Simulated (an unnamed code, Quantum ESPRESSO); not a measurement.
# STM maps of honeycomb BP, 1 layer, part 2 of 3

Aim: filled- and empty-state images of honeycomb BP, 1 layer in the Tersoff-Hamann picture.

Quantum ESPRESSO 7.5; plane-wave DFT, PBE, GBRV ultrasoft pseudopotentials; geometry and cross-check by the unnamed code with PAW datasets.

So far. Step 4 (Potential by pp.x): The vacuum is flat to 0.1 meV/Å, so its level is well defined. Inside the slab the curve depends on the local part of the pseudopotentials; only the vacuum level has a meaning of its own.

## 5. Non-self-consistent run on a denser mesh

An energy window needs more k-points and empty bands than the ground state, and tightly converged tails in the vacuum.

Input file nscf.in:

```
&control
  prefix = 'nscf'
  outdir = './out'
  pseudo_dir = './pseudo'
  calculation = 'nscf'
/
&system
  ibrav = 0
  nat = 2
  ntyp = 2
  ecutwfc = 40
  ecutrho = 200
  occupations = 'smearing'
  smearing = 'gaussian'
  degauss = 0.01
  nbnd = 11
/
&electrons
  conv_thr = 1e-09
  mixing_beta = 0.4
  electron_maxstep = 120
  mixing_mode = 'local-TF'
  diago_full_acc = .true.
/
ATOMIC_SPECIES
  P   30.9738  p_pbe_v1.5.uspp.F.UPF
  B   10.8100  b_pbe_v1.4.uspp.F.UPF
CELL_PARAMETERS angstrom
  3.20999999997226 0.00000000000000 0.00000000000000
  -1.60499999998613 2.77994154612402 0.00000000000000
  0.00000000000000 0.00000000000000 16.00000000000000
ATOMIC_POSITIONS crystal
  P   0.666666666667 0.333333333333 0.500000000000
  B   0.333333333333 0.666666666667 0.500000000000
K_POINTS automatic
  24 24 1 0 0 0
```

The run is started by

```bash
> cp -r out/scf.save out/nscf.save
> cp out/scf.xml out/nscf.xml
> OMP_NUM_THREADS=1 mpirun -n 2 pw.x -nk 1 -in nscf.in > nscf.out
```

Log:

```text
[banner, memory and clock lines left out]
Program PWSCF v.7.5 starts
[citation notice left out]

[...]
Message from routine setup:
[...]
bravais-lattice index     =            0
     lattice parameter (alat)  =       6.0660  a.u.
     unit-cell volume          =     963.5123 (a.u.)^3
     number of atoms/cell      =            2
     number of atomic types    =            2
     number of electrons       =         8.00
     number of Kohn-Sham states=           11
     kinetic-energy cutoff     =      40.0000  Ry
     charge density cutoff     =     200.0000  Ry
     Exchange-correlation=  SLA  PW   PBX  PBC
                           (   1   4   3   4   0   0   0)

[...]
PseudoPot. # 1 for P  read from file:
     ./pseudo/p_pbe_v1.5.uspp.F.UPF
     Pseudo is Ultrasoft + core correction, Zval =  5.0
     Generated by new atomic code, or converted to UPF format
     Using radial grid of  903 points,  6 beta functions with:
                l(1) =   0
                l(2) =   0
                l(3) =   1
                l(4) =   1
                l(5) =   2
                l(6) =   2
     Q(r) pseudized with  8 coefficients,  rinner =    1.300   1.300   1.300
                                                       1.300   1.300

     PseudoPot. # 2 for B  read from file:
     ./pseudo/b_pbe_v1.4.uspp.F.UPF
     Pseudo is Ultrasoft + core correction, Zval =  3.0
     Generated by new atomic code, or converted to UPF format
     Using radial grid of  781 points,  4 beta functions with:
                l(1) =   0
                l(2) =   0
                l(3) =   1
                l(4) =   1
     Q(r) pseudized with  8 coefficients,  rinner =    1.100   1.100   1.100

     atomic species   valence    mass     pseudopotential
     P                 5.00    30.97380     P ( 1.00)
     B                 3.00    10.81000     B ( 1.00)

     12 Sym. Ops. (no inversion) found

[...]
number of k points=    61  Gaussian smearing, width (Ry)=  0.0100
[...]
Dense  grid:    46103 G-vectors     FFT dimensions: (  27,  27, 144)

     Smooth grid:    32857 G-vectors     FFT dimensions: (  25,  25, 125)

     The potential is recalculated from file :
     ./out/nscf.save/charge-density

     negative rho (up, down):  1.264E-04 0.000E+00
     Starting wfcs are    8 randomized atomic wfcs +    3 random wfcs

     Band Structure Calculation
     Davidson diagonalization with overlap
     c_bands:  1 eigenvalues not converged
     c_bands:  2 eigenvalues not converged
     c_bands:  1 eigenvalues not converged
     c_bands:  1 eigenvalues not converged
     c_bands:  1 eigenvalues not converged

     ethr =  1.25E-11,  avg # of iterations = 94.7

     End of band structure calculation

          k = 0.0000 0.0000 0.0000 (  4057 PWs)   bands (ev):

   -16.5131  -6.9639  -4.4863  -4.4863   0.9322   1.8409   1.8409   2.1190
     2.3485   2.8947   4.2392

          k = 0.0000 0.0481 0.0000 (  4085 PWs)   bands (ev):

   -16.4867  -6.9352  -4.6279  -4.5403   0.9626   1.7863   1.9511   2.1520
     2.3940   3.0279   4.2710

[...]
the Fermi energy is    -2.3646 ev
     (compare with:    -2.3647 eV, computed in scf)

[...]
```

## 6. States from -1 to 0 eV

plot_num = 10 sums |ψ|² between emin and emax. In the Tersoff-Hamann picture the current is taken as proportional to this sum, best at low bias; filled states show at negative sample bias.

Input file ildos0.in:

```
&inputpp
  prefix = 'nscf'
  outdir = './out'
  filplot = 'ildos0.dat'
  plot_num = 10
  emin = -3.3646
  emax = -2.3646
/
```

The run is started by

```bash
> OMP_NUM_THREADS=1 mpirun -n 2 pp.x -in ildos0.in > ildos0.out
```

Log:

```text
[banner, memory and clock lines left out]
Program POST-PROC v.7.5 starts

          URL

     ./out/nscf.save/

     IMPORTANT: XC functional enforced from input :
     Exchange-correlation= PBE
                           (   1   4   3   4   0   0   0)
     Any further DFT definition will be discarded
     Please, verify this is what you really want

     negative rho (up, down):  1.264E-04 0.000E+00

     Calling punch_plot, plot_num =  10
     Writing data to file  ildos0.dat
     Message from routine chdens:
     namelist plot not found or invalid, exiting
```

This step gave:

| Item | Value |
| --- | --- |
| corrugation, -1 to 0 eV, current set at 3.5 Å | 0.9776 Å |
| decay constant κ of the states from -1 to 0 eV (the density falls as exp(−2κz)) | 1.619 Å⁻¹ |

Window -1 to 0 eV. Table of planar mean of the window's density by height over the top atom:

```tsv
height over the top atom (Å)	planar mean of the window's density (e/Å³)
1.50	0.00181
1.70	0.00105
1.90	5.9e-4
2.10	3.3e-4
2.30	1.8e-4
2.50	9.6e-5
2.70	5.2e-5
2.90	2.7e-5
3.10	1.4e-5
3.30	7.5e-6
3.50	3.9e-6
3.70	2.0e-6
3.90	1.0e-6
4.10	5.3e-7
4.30	2.7e-7
4.50	1.4e-7
4.70	7.5e-8
4.90	3.8e-8
```

Density over a1 and a2. Window -1 to 0 eV about the Fermi level; constant height, 2.5 Å over the top atom.

Ten even steps from '_' (0.08 × 1e-4 e/Å³) to '@' (2.49 × 1e-4 e/Å³):
```
__________....::::------======------::::....__________
________......::::::------------::::::......__________
________......::::::::------::::::::......____________
____..........::::::::::::::::::::..........__________
..............::::::::::::::::::......................
............::::::::::::::::::::......................
::::::::::::::::::::::::::::::::::::::::::::::::::::::
::::::::::::::::::::::::::::::::::::::::--------------
----::::::::::::::::::::::::::::::--------========----
==----::::::::::::::::::::::::----========++++++======
==------::::::::::::::::::------====++++++++++++++++==
====----::::::::::::::::----====++++**************++++
====----::::::::::::::----====++****############****++
====--::::::::::::::::--====++**####%%%%%%%%%%####**++
==----::::::::::::::----==++**####%%%%@@@@%%%%####**++
==--::::::....::::::--==++**####%%@@@@@@@@@@%%####**++
==--::::......::::--====++**##%%@@@@@@@@@@@@%%##**++==
--::::........::::--==++**##%%%%@@@@@@@@@@%%%%##**++==
::::..........::::--==++**##%%@@@@@@@@@@@@%%##**++==--
::............::----==++**##%%@@@@@@@@@@%%##**++==----
......__......::--==++++**##%%%%@@@@%%%%##**++++==--::
..________....::--==++++**##%%%%%%%%%%##**++++==--::..
__________....::--==++++**############**++++==--::....
__________....::--====++****######****++====--::....__
__________....::----==++++********++++==----::....____
__________....::----====++++++++++====----::....______
__________....::::--================--::::....________
```
Columns: a1 from 0 to 0.963; rows upwards: a2 from 0 to 0.963.

Density over a1 and a2. Window -1 to 0 eV about the Fermi level; constant height, 3.5 Å over the top atom.

Ten even steps from '0' (0.45 × 1e-6 e/Å³) to '9' (9.04 × 1e-6 e/Å³):
```
000011222334444433222110000
000111223334444333221110000
001111222333333322211110000
111112222333333222211111010
111122222222222222211111111
222222222222222222222221112
222222222222222222222222222
323222222222222223233333333
333332222222223333344444444
433332222222233334455555554
444332222222334445566666655
544332222223344556677777665
544332222233445667777777766
544332222334456677888887766
543322222334566788999988766
433222222334567889999988765
433222223345677899999987765
322222222345678999999987654
322111223456778999999877654
221111223456778999998776543
211111223456778999987765432
111111223456778888877654322
100011123456777887776543211
000001123456677777665432110
000011123455666666554321110
000001223445566655443221000
000011223344555544332211000
```
Columns: a1 from 0 to 0.963; rows upwards: a2 from 0 to 0.963.

Tip height over the top atom over a1 and a2. Window -1 to 0 eV about the Fermi level; constant current, set by the mean density at 3.5 Å.

Ten even steps from '0' (2.77 Å) to '9' (3.75 Å):
```
012345566777777777665543210
123345666777777776665433211
333455566676767666555433322
444555566666666665555444333
555556666666666666555555445
556556566666666565565555555
666666666656666666666666666
766666666556666666677777777
777666665656666677777777777
777766655556667777788888887
777666666666667778888888888
877766666666777888889998888
877666666666778889999999988
877766666677788899999999988
877666566677888999999999988
777666666777889999999999988
776656566778899999999999988
766555566778899999999999887
766555667788899999999998887
655555567788999999999998877
554445567788999999999988776
543345567788999999999887765
433345567788899999988877655
322334567788899999888776543
111234567788888888887765432
001235567778888888777655321
001345567777888877776554310
```
Columns: a1 from 0 to 0.963; rows upwards: a2 from 0 to 0.963.

Density of the states in the window in the ca plane at fractional y = 0.333, with atoms of P within 0.2 Å of it.

Ten steps, logarithmic in the rise over the least value, from '0' (0.00 × 1e-2 Å⁻³) to '9' (3.08 × 1e-2 Å⁻³), each cell a mean:
```
00000000000000012357763776531000000000000000
00000000000000012478976898642000000000000000
00000000000000012579989898642000000000000000
00000000000000012468976897532000000000000000
00000000000000002356753676421000000000000000
00000000000000001234531454310000000000000000
00000000000000000133421343210000000000000000
00000000000000001245531454321000000000000000
```
Columns run along c (16.0 Å), rows up along a (3.2 Å). Atoms in or near the plane, at fractional coordinates: P at (0.50, 0.67).

Shared out to the nearest atoms, the density of the states in the window has 73 % on P; its largest share on one atom is 73 % (P1), and it takes 2 of the 2 atoms to pass 80 %.

## 7. States from 0 to 1 eV

Input file ildos1.in:

```
&inputpp
  prefix = 'nscf'
  outdir = './out'
  filplot = 'ildos1.dat'
  plot_num = 10
  emin = -2.3646
  emax = -1.3646
/
```

The run is started by

```bash
> OMP_NUM_THREADS=1 mpirun -n 2 pp.x -in ildos1.in > ildos1.out
```

Read from the output:

* corrugation, 0 to 1 eV, current set at 2.5 Å: 0.7596 Å
* corrugation, 0 to 1 eV, current set at 3.5 Å: 0.4318 Å
* decay constant κ of the states from 0 to 1 eV (the density falls as exp(−2κz)): 1.546 Å⁻¹

Window 0 to 1 eV. The planar mean of the window's density by height over the top atom:

```tsv
height over the top atom (Å)	planar mean of the window's density (e/Å³)
1.50	0.00240
1.70	0.00142
1.90	8.1e-4
2.10	4.6e-4
2.30	2.6e-4
2.50	1.4e-4
2.70	7.8e-5
2.90	4.3e-5
3.10	2.3e-5
3.30	1.2e-5
3.50	6.7e-6
3.70	3.5e-6
3.90	1.9e-6
4.10	1.0e-6
4.30	5.3e-7
4.50	2.8e-7
4.70	1.5e-7
4.90	8.0e-8
```

Density over a1 and a2. Window 0 to 1 eV about the Fermi level; constant height, 2.5 Å over the top atom.

Ten even steps from '_' (0.47 × 1e-4 e/Å³) to '@' (3.03 × 1e-4 e/Å³):
```
________....::----====++++++++++====----::....________
______....::--====++++********++++====--::....________
____....::--====++****######****++====--::....________
__....::--==++++**####%%%%####**++++==--::....________
....::--==++****##%%%%%%%%%%##****++==--::....________
..::--==++****##%%%%@@@@%%%%##****++==--::............
::--====++**##%%@@@@@@@@@@%%##**++====--::............
----==++**##%%@@@@@@@@@@@@%%##**++==----::..........::
--==++**##%%%%@@@@@@@@@@%%%%##**++==--::::........::::
====++**##%%@@@@@@@@@@@@%%##**++====--::::......::::--
==++**##%%%%@@@@@@@@@@%%%%##**++==----::::....::::----
==++**##%%%%%%@@@@%%%%%%##**++====--::::::::::::::--==
==++**####%%%%%%%%%%####**++====----::::::::::::----==
==++****############****++====----::::::::::::::----==
==++++**************++++====----::::::::::::::::----==
====++++++****++++++======----::::::::::::::::::----==
========++++++========------::::::::::::::::::::------
----============--------::::::::::::::::::::::::::----
------------------::::::::::::::::::::::::::::::::::::
::::::::::::::::::::::::::::::::::::::::::::::::::::::
........................::::::::::::::::::::..........
........................::::::::::::::::::............
____________..........::::::::::::::::::::..........__
____________........::::::----------::::::........____
____________......::::----------------::::......______
____________....::::----==========----::::....________
__________....::----================----::....________
```
Columns: a1 from 0 to 0.963; rows upwards: a2 from 0 to 0.963.

Tip height over the top atom over a1 and a2. Window 0 to 1 eV about the Fermi level; constant current, set by the mean density at 2.5 Å.

Ten even steps from '0' (1.99 Å) to '9' (2.75 Å):
```
001234566777888777665432100
112345667788888877665432110
223456778888888887765432211
334567788899998887765433222
345677889999999887765433223
456778899999999887765443334
566788999999999887665443344
667889999999999887665444445
677889999999998877655444455
778899999999998877655545556
778899999999988776655555566
788899999999888776555555567
788899999998887766555555667
788889999888877665555555667
778888888887776655555555667
777888888777766555555555667
777777777776665555555555666
666777766666555555555555566
666666666555555555555555555
555555555555555555555555555
444444444455555555555555444
333333444445555555555544444
322233334455555555555544333
211222334455566666555443322
101122344556666666655443221
000123445566777776655443210
001233456677777777665433210
```
Columns: a1 from 0 to 0.963; rows upwards: a2 from 0 to 0.963.

Density over a1 and a2. Window 0 to 1 eV about the Fermi level; constant height, 3.5 Å over the top atom.

Ten even steps from '_' (0.35 × 1e-5 e/Å³) to '@' (1.32 × 1e-5 e/Å³):
```
________....::::--======++++++======--::::....________
______....::--====++++++****++++++====--::....________
____..::::--==++++**************++++==--::::..________
__....::--==++++**############**++++==--::....________
....::--==++****##%%%%%%%%%%##****++==--::....________
..::--==++**####%%@@@@@@@@%%####**++==--::....______..
::::==++++**##%%@@@@@@@@@@%%##**++++==::::....____....
::--==++**##%%@@@@@@@@@@@@%%##**++==--::......__......
--==++**##%%@@@@@@@@@@@@@@%%##**++==--::....____....::
--==++**##%%@@@@@@@@@@@@%%##**++==--::::....__....::::
--==++**##%%@@@@@@@@@@%%##**++==----::....____....::--
==++****##%%@@@@@@@@%%##****++==--::....______....::--
==++****##%%%%%%%%%%##****++==--::....________....::--
==++++**############**++++==--::....__________....::--
====++******##******++====--::::..____________..::::--
--==++++++****++++++==----::....______________....::--
--====++++++++++====----::....________________....::--
----============----::::....__________________....::::
::::----------::::::::....____________________....::::
::::::::::::::::........______________________........
......::..............________________________........
..................______________________________......
____________________........................__________
________________..............::..............________
______________......::::::::::::::::::::......________
____________......::::--------------::::......________
__________....::::------========------::::....________
```
Columns: a1 from 0 to 0.963; rows upwards: a2 from 0 to 0.963.

Tip height over the top atom over a1 and a2. Window 0 to 1 eV about the Fermi level; constant current, set by the mean density at 3.5 Å.

Ten even steps from '0' (3.28 Å) to '9' (3.71 Å):
```
000123445666666666544321000
001234556677777766554321000
012345667788888776654321000
123456678888888876654321101
234566788899988876654321111
345667889999998876654321112
345678899999998876543322223
456788999999998876543222223
566788999999988766543222234
567889999999988765432222234
567889999999887654332222334
667889999998876654322122345
667888999888766543211112345
667888888887665432111112345
667788888776654322111122345
566777777665543221111122345
566666666654432211001122344
555666655543321110001112334
445555544433211110011112334
344444433322211111111122233
333333332222111111111122223
222222222222211222112222222
111111122222222222222222211
000011122223333333332222111
000001122333444444333221100
000011233444555554443321100
000012334555666655543321000
```
Columns: a1 from 0 to 0.963; rows upwards: a2 from 0 to 0.963.

## 8. Image for the window -0.3 to 0 eV

Input file ildos2.in:

```
&inputpp
  prefix = 'nscf'
  outdir = './out'
  filplot = 'ildos2.dat'
  plot_num = 10
  emin = -2.6646
  emax = -2.3646
/
```

The run is started by

```bash
> OMP_NUM_THREADS=1 mpirun -n 2 pp.x -in ildos2.in > ildos2.out
```

Window -0.3 to 0 eV. The planar mean of the window's density stays at 0 e/Å³ for height over the top atom from 1.5 to 4.9 Å.

The density is 0 e/Å³ all over the map of a1 and a2.

[end of part 2 of 3]

[Logs are printed without paths, hosts, clocks, repeated set-up lines and the standing remarks that a program may print on its own settings, such as how far it seeks lower states.]

[Hosts, paths, dates, database ids (printed as entryN), source tags and the programs' standing remarks are cut or masked in the printed files.]

[Maps of the electrostatic potential energy from the unnamed code leave out the sawtooth potential of an applied field or a dipole correction, so their vacuum need not be flat; planar profiles and work functions include it.]
